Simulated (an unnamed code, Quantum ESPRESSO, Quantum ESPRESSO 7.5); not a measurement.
# Ballistic transmission: vacuum gap of 4.0 Å between two Na(110) faces

Aim: the zero-bias transmission with pwcond for this junction: vacuum gap of 4.0 Å between two Na(110) faces.

Main program and level: Quantum ESPRESSO 7.5; plane-wave DFT, PBE, GBRV ultrasoft pseudopotentials (cross-check by the unnamed code with PAW datasets).

### Step 1. The structure

The cell holds 12 atoms: 12 Na. Its edges and angles: a = 4.200 Å, b = 3.637 Å, c = 36.668 Å, α = 90.0°, β = 90.0°, γ = 54.7°. It derives from Na. Regions: left lead, 6 atoms (6 Na); right lead, 6 atoms (6 Na). The structure is stacked along c, and the current runs across the ab planes.

### Step 2. Self-consistent run

One periodic cell holds a stretch of lead, the junction and more lead; the atoms stay as built.

Contents of scf.in:

```
&control
  prefix = 'scf'
  outdir = './out'
  pseudo_dir = './pseudo'
  calculation = 'scf'
  tprnfor = .true.
/
&system
  ibrav = 0
  nat = 12
  ntyp = 1
  ecutwfc = 40
  ecutrho = 200
  occupations = 'smearing'
  smearing = 'mv'
  degauss = 0.01
/
&electrons
  conv_thr = 1e-07
  mixing_beta = 0.25
  electron_maxstep = 120
  mixing_mode = 'local-TF'
/
ATOMIC_SPECIES
  Na  22.9898  na_pbe_v1.5.uspp.F.UPF
CELL_PARAMETERS angstrom
  4.20000000000000 0.00000000000000 0.00000000000000
  2.10000000000000 2.96984848098350 0.00000000000000
  0.00000000000000 0.00000000000000 36.66833329081850
ATOMIC_POSITIONS crystal
  Na  0.000000000000 0.000000000000 0.000000000000
  Na  0.500000000000 0.000000000000 0.080992186294
  Na  0.000000000000 0.000000000000 0.161984372588
  Na  0.500000000000 0.000000000000 0.242976558882
  Na  0.000000000000 0.000000000000 0.323968745176
  Na  0.500000000000 0.000000000000 0.404960931470
  Na  0.000000000000 0.000000000000 0.514046882236
  Na  0.500000000000 0.000000000000 0.595039068530
  Na  0.000000000000 0.000000000000 0.676031254824
  Na  0.500000000000 0.000000000000 0.757023441118
  Na  0.000000000000 0.000000000000 0.838015627412
  Na  0.500000000000 0.000000000000 0.919007813706
K_POINTS automatic
  7 8 1 0 0 0
```

Started as:

```bash
$ OMP_NUM_THREADS=1 mpirun -n 2 pw.x -nk 2 -in scf.in > scf.out
```

Output:

```text
Program PWSCF v.7.5 starts
[citation notice left out]

     Parallel version (MPI & OpenMP), running on       2 processor cores
     Number of MPI processes:                 2
     Threads/MPI process:                     1

     MPI processes distributed on     1 nodes
[...]
Current dimensions of program PWSCF are:
     Max number of different atomic species (ntypx) = 10
     Max number of k-points (npk) =  40000
     Max angular momentum in pseudopotentials (lmaxx) =  4
     Message from routine setup:
     using ibrav=0 with symmetry is DISCOURAGED, use correct ibrav instead

     K-points division:     npool     =       2
     Subspace diagonalization in iterative solution of the eigenvalue problem:
     a serial algorithm will be used

     G-vector sticks info
     --------------------
     sticks:   dense  smooth     PW     G-vecs:    dense   smooth      PW
     Sum         709     561    181               147527   105387   19331

     Using Slab Decomposition

     bravais-lattice index     =            0
     lattice parameter (alat)  =       7.9368  a.u.
     unit-cell volume          =    3086.5361 (a.u.)^3
     number of atoms/cell      =           12
     number of atomic types    =            1
     number of electrons       =       108.00
     number of Kohn-Sham states=           65
     kinetic-energy cutoff     =      40.0000  Ry
     charge density cutoff     =     200.0000  Ry
     scf convergence threshold =      1.0E-07
     mixing beta               =       0.2500
     number of iterations used =            8  local-TF  mixing
     Exchange-correlation=  SLA  PW   PBX  PBC
                           (   1   4   3   4   0   0   0)

     celldm(1)=   7.936850  celldm(2)=   0.000000  celldm(3)=   0.000000
     celldm(4)=   0.000000  celldm(5)=   0.000000  celldm(6)=   0.000000

     crystal axes: (cart. coord. in units of alat)
               a(1) = (   1.000000   0.000000   0.000000 )
               a(2) = (   0.500000   0.707107   0.000000 )
               a(3) = (   0.000000   0.000000   8.730556 )

     reciprocal axes: (cart. coord. in units 2 pi/alat)
               b(1) = (  1.000000 -0.707107  0.000000 )
               b(2) = (  0.000000  1.414214  0.000000 )
               b(3) = (  0.000000  0.000000  0.114540 )

     PseudoPot. # 1 for Na read from file:
     ./pseudo/na_pbe_v1.5.uspp.F.UPF
     Pseudo is Ultrasoft, Zval =  9.0
     Generated by new atomic code, or converted to UPF format
     Using radial grid of  819 points,  5 beta functions with:
                l(1) =   0
                l(2) =   0
                l(3) =   1
                l(4) =   1
                l(5) =   2
     Q(r) pseudized with  8 coefficients,  rinner =    1.250   1.250   1.250
                                                       1.250   1.250

     atomic species   valence    mass     pseudopotential
     Na                9.00    22.98980     Na( 1.00)

      4 Sym. Ops. (no inversion) found

   Cartesian axes

     site n.     atom                  positions (alat units)
         1        Na     tau(   1) = (   0.0000000   0.0000000   0.0000000  )
         2        Na     tau(   2) = (   0.5000000   0.0000000   0.7071068  )
         3        Na     tau(   3) = (   0.0000000   0.0000000   1.4142136  )
         4        Na     tau(   4) = (   0.5000000   0.0000000   2.1213203  )
         5        Na     tau(   5) = (   0.0000000   0.0000000   2.8284271  )
         6        Na     tau(   6) = (   0.5000000   0.0000000   3.5355339  )
         7        Na     tau(   7) = (   0.0000000   0.0000000   4.4879149  )
         8        Na     tau(   8) = (   0.5000000   0.0000000   5.1950216  )
         9        Na     tau(   9) = (   0.0000000   0.0000000   5.9021284  )
        10        Na     tau(  10) = (   0.5000000   0.0000000   6.6092352  )
        11        Na     tau(  11) = (   0.0000000   0.0000000   7.3163420  )
        12        Na     tau(  12) = (   0.5000000   0.0000000   8.0234488  )

     number of k points=    29  Marzari-Vanderbilt smearing, width (Ry)=  0.0100
                       cart. coord. in units 2pi/alat
        k(    1) = (   0.0000000   0.0000000   0.0000000), wk =   0.0357143
        k(    2) = (   0.0000000   0.1767767   0.0000000), wk =   0.0714286
        k(    3) = (   0.0000000   0.3535534   0.0000000), wk =   0.0714286
        k(    4) = (   0.0000000   0.5303301   0.0000000), wk =   0.0714286
        k(    5) = (   0.0000000  -0.7071068   0.0000000), wk =   0.0357143
        k(    6) = (   0.1428571  -0.1010153   0.0000000), wk =   0.0714286
        k(    7) = (   0.1428571   0.0757614   0.0000000), wk =   0.0714286
        k(    8) = (   0.1428571   0.2525381   0.0000000), wk =   0.0714286
        k(    9) = (   0.1428571   0.4293148   0.0000000), wk =   0.0714286
        k(   10) = (   0.1428571  -0.8081220   0.0000000), wk =   0.0714286
[...]
k(   29) = (   0.4285714  -0.4798225   0.0000000), wk =   0.0714286

     Dense  grid:   147527 G-vectors     FFT dimensions: (  36,  32, 320)

     Smooth grid:   105387 G-vectors     FFT dimensions: (  32,  27, 288)

     Estimated max dynamical RAM per process >     486.51 MB

     Estimated total dynamical RAM >     937.00 MB

     Initial potential from superposition of free atoms

     starting charge     107.9245, renormalised to     108.0000
     Starting wfcs are   60 randomized atomic wfcs +    5 random wfcs

     total cpu time spent up to now is        5.2 secs

     per-process dynamical memory:   327.8 Mb

     Self-consistent Calculation

     iteration #  1     ecut=    40.00 Ry     beta= 0.25
     Davidson diagonalization with overlap
     ethr =  1.00E-02,  avg # of iterations =  5.9

     Threshold (ethr) on eigenvalues was too large:
     Diagonalizing with lowered threshold

     Davidson diagonalization with overlap
     ethr =  7.71E-05,  avg # of iterations =  8.6

     total cpu time spent up to now is       30.1 secs

     total energy              =   -1144.14127644 Ry
     estimated scf accuracy    <       0.08511003 Ry

     iteration #  2     ecut=    40.00 Ry     beta= 0.25
[...]
total energy              =   -1144.13589271 Ry
     estimated scf accuracy    <       0.05710045 Ry

     iteration #  3     ecut=    40.00 Ry     beta= 0.25
[...]
total energy              =   -1144.13775019 Ry
     estimated scf accuracy    <       0.00109481 Ry

     iteration #  4     ecut=    40.00 Ry     beta= 0.25
[...]
total energy              =   -1144.13767254 Ry
     estimated scf accuracy    <       0.00070705 Ry

     iteration #  5     ecut=    40.00 Ry     beta= 0.25
[...]
total energy              =   -1144.13767091 Ry
     estimated scf accuracy    <       0.00010762 Ry

     iteration #  6     ecut=    40.00 Ry     beta= 0.25
[...]
total energy              =   -1144.13767994 Ry
     estimated scf accuracy    <       0.00003137 Ry

     iteration #  7     ecut=    40.00 Ry     beta= 0.25
[...]
total energy              =   -1144.13768367 Ry
     estimated scf accuracy    <       0.00000448 Ry

     iteration #  8     ecut=    40.00 Ry     beta= 0.25
[...]
total energy              =   -1144.13768422 Ry
     estimated scf accuracy    <       0.00000360 Ry

     iteration #  9     ecut=    40.00 Ry     beta= 0.25
[...]
End of self-consistent calculation

          k = 0.0000 0.0000 0.0000 ( 13115 PWs)   bands (ev):

   -51.6592 -51.6591 -51.5356 -51.5356 -51.5205 -51.5205 -51.5190 -51.5181
   -51.5153 -51.5152 -51.5082 -51.5082 -23.5784 -23.5765 -23.5691 -23.5688
   -23.5670 -23.5670 -23.4651 -23.4647 -23.4541 -23.4486 -23.4486 -23.4472
   -23.4465 -23.4426 -23.4421 -23.4421 -23.4347 -23.4335 -23.4335 -23.4328
   -23.4302 -23.4272 -23.4272 -23.4268 -23.4256 -23.4249 -23.4248 -23.4247
   -23.4241 -23.4241 -23.4214 -23.4214 -23.4191 -23.4191 -23.4144 -23.4144
    -1.7751  -1.6821  -1.5923  -1.3361  -1.2177  -0.7621  -0.6297   0.0391
     0.1537   1.0585   1.1254   2.1310   2.4702   3.6764   3.7788   5.2874
     5.3372

          k = 0.0000 0.1768 0.0000 ( 13081 PWs)   bands (ev):

   -51.6589 -51.6589 -51.5354 -51.5353 -51.5202 -51.5202 -51.5188 -51.5178
   -51.5150 -51.5150 -51.5079 -51.5079 -23.5776 -23.5758 -23.5715 -23.5714
   -23.5709 -23.5706 -23.4640 -23.4636 -23.4530 -23.4505 -23.4505 -23.4473
   -23.4469 -23.4457 -23.4455 -23.4421 -23.4367 -23.4354 -23.4354 -23.4329
   -23.4321 -23.4319 -23.4318 -23.4293 -23.4289 -23.4274 -23.4268 -23.4259
   -23.4258 -23.4254 -23.4243 -23.4239 -23.4210 -23.4209 -23.4189 -23.4189
    -1.5005  -1.4080  -1.3186  -1.0637  -0.9457  -0.4924  -0.3605   0.3052
     0.4190   1.3199   1.3850   2.3768   2.7373   3.9273   4.0318   5.5271
     5.5773

          k = 0.0000 0.3536 0.0000 ( 13099 PWs)   bands (ev):

   -51.6583 -51.6582 -51.5347 -51.5347 -51.5196 -51.5196 -51.5181 -51.5172
   -51.5144 -51.5144 -51.5073 -51.5073 -23.5824 -23.5822 -23.5757 -23.5755
   -23.5752 -23.5741 -23.4612 -23.4610 -23.4579 -23.4578 -23.4552 -23.4552
   -23.4503 -23.4444 -23.4441 -23.4426 -23.4424 -23.4421 -23.4420 -23.4415
   -23.4400 -23.4400 -23.4377 -23.4367 -23.4363 -23.4362 -23.4319 -23.4311
   -23.4303 -23.4295 -23.4294 -23.4258 -23.4254 -23.4254 -23.4237 -23.4234
    -0.6850  -0.5939  -0.5055  -0.2546  -0.1378   0.3087   0.4393   1.0955
     1.2075   2.0961   2.1574   3.1158   3.5174   4.6652   4.7693   6.2129
     6.2572

          k = 0.0000 0.5303 0.0000 ( 13206 PWs)   bands (ev):

   -51.6576 -51.6576 -51.5341 -51.5341 -51.5190 -51.5190 -51.5174 -51.5166
   -51.5138 -51.5137 -51.5067 -51.5067 -23.5931 -23.5928 -23.5800 -23.5797
   -23.5738 -23.5725 -23.4688 -23.4688 -23.4598 -23.4598 -23.4584 -23.4583
   -23.4540 -23.4539 -23.4539 -23.4508 -23.4483 -23.4463 -23.4460 -23.4457
   -23.4447 -23.4447 -23.4420 -23.4419 -23.4413 -23.4399 -23.4396 -23.4381
   -23.4363 -23.4346 -23.4303 -23.4299 -23.4299 -23.4255 -23.4230 -23.4229
     0.6468   0.7355   0.8226   1.0668   1.1822   1.6166   1.7465   2.3848
     2.4964   3.3601   3.4209   4.3504   4.7270   4.7978   4.8805   4.9647
     5.1874

          k = 0.0000-0.7071 0.0000 ( 13184 PWs)   bands (ev):

   -51.6574 -51.6574 -51.5338 -51.5338 -51.5187 -51.5187 -51.5171 -51.5163
   -51.5135 -51.5135 -51.5064 -51.5064 -23.5976 -23.5972 -23.5819 -23.5815
   -23.5730 -23.5718 -23.4734 -23.4733 -23.4618 -23.4618 -23.4589 -23.4584
   -23.4584 -23.4572 -23.4571 -23.4551 -23.4511 -23.4501 -23.4483 -23.4466
   -23.4466 -23.4460 -23.4446 -23.4446 -23.4432 -23.4406 -23.4404 -23.4382
   -23.4377 -23.4364 -23.4317 -23.4317 -23.4300 -23.4253 -23.4228 -23.4227
     2.2588   2.3404   2.4245   2.6482   2.7219   2.7645   2.8133   2.9012
     3.1514   3.1648   3.2624   3.3046   3.7018   3.8150   3.8978   4.0333
     4.4420

          k = 0.1429-0.1010 0.0000 ( 13108 PWs)   bands (ev):

   -51.6590 -51.6589 -51.5354 -51.5354 -51.5203 -51.5203 -51.5188 -51.5179
   -51.5151 -51.5151 -51.5080 -51.5080 -23.5777 -23.5760 -23.5729 -23.5728
   -23.5680 -23.5679 -23.4637 -23.4635 -23.4543 -23.4529 -23.4511 -23.4458
   -23.4457 -23.4441 -23.4440 -23.4436 -23.4371 -23.4369 -23.4359 -23.4359
   -23.4299 -23.4296 -23.4293 -23.4292 -23.4286 -23.4270 -23.4258 -23.4255
   -23.4244 -23.4244 -23.4230 -23.4229 -23.4219 -23.4218 -23.4162 -23.4162
    -1.5060  -1.4136  -1.3241  -1.0692  -0.9513  -0.4979  -0.3660   0.2996
     0.4135   1.3142   1.3793   2.3715   2.7285   3.9174   4.0197   5.5078
     5.5550

[...]
the Fermi energy is     1.5118 ev

!    total energy              =   -1144.13768598 Ry
     estimated scf accuracy    <       0.00000005 Ry
     smearing contrib. (-TS)   =       0.00048534 Ry
     internal energy E=F+TS    =   -1144.13817132 Ry

     The total energy is F=E-TS. E is the sum of the following terms:
     one-electron contribution =   -1099.40739834 Ry
     hartree contribution      =     553.78841553 Ry
     xc contribution           =    -171.70666309 Ry
     ewald contribution        =    -426.81252542 Ry

     convergence has been achieved in   9 iterations

     Forces acting on atoms (cartesian axes, Ry/au):

     atom    1 type  1   force =     0.00000000    0.00000000   -0.00033293
     atom    2 type  1   force =     0.00000000    0.00000000    0.00007146
     atom    3 type  1   force =     0.00000000    0.00000000   -0.00003586
     atom    4 type  1   force =     0.00000000    0.00000000    0.00023247
     atom    5 type  1   force =     0.00000000    0.00000000    0.00014395
     atom    6 type  1   force =     0.00000000    0.00000000    0.00571891
     atom    7 type  1   force =     0.00000000    0.00000000   -0.00571663
     atom    8 type  1   force =     0.00000000    0.00000000   -0.00014366
     atom    9 type  1   force =     0.00000000    0.00000000   -0.00023256
     atom   10 type  1   force =     0.00000000    0.00000000    0.00003486
     atom   11 type  1   force =     0.00000000    0.00000000   -0.00007213
     atom   12 type  1   force =     0.00000000    0.00000000    0.00033212

     Total force =     0.008110     Total SCF correction =     0.000540

[...]
=------------------------------------------------------------------------------=
   JOB DONE.
=------------------------------------------------------------------------------=
```

The job ended after 1.8 min (2 MPI ranks of AMD EPYC 9R45 (Zen 5), shared host; peak memory 0.92 GiB).

Read from the output:

| Item | Value |
| --- | --- |
| free energy | -15566.7862 eV |
| Fermi energy | 1.512 eV |

The program's own clock; routines nest. Time by routine:

| routine | wall time (s) | calls |
| --- | --- | --- |
| PWSCF | 107 | 1 |
| electrons | 100.1 | 1 |
| c_bands | 85.09 | 10 |
| cegterg | 73.86 | 150 |
| h_psi | 48.97 | 643 |
| fftw | 38.84 | 53978 |
| vloc_psi | 34.59 | 643 |
| sum_band | 12.94 | 10 |
| calbec | 10.98 | 853 |
| h_psi:calbec | 6.94 | 643 |
| add_vuspsi | 6.56 | 643 |
| s_psi | 6.48 | 643 |
| init_run | 5.17 | 1 |
| wfcinit | 3.54 | 1 |

The run needed 9 iterations to bring the estimated error under 1e-07 Ry; the largest force on any atom, held or free, is 0.15 eV/Å.

(Part 1 of 3 ends here.)

[Logs are printed without paths, hosts, clocks, repeated set-up lines and the standing remarks that a program may print on its own settings, such as how far it seeks lower states.]

[Hosts, paths, dates, database ids (printed as entryN), source tags and the programs' standing remarks are cut or masked in the printed files.]

[Maps of the electrostatic potential energy from the unnamed code leave out the sawtooth potential of an applied field or a dipole correction, so their vacuum need not be flat; planar profiles and work functions include it.]
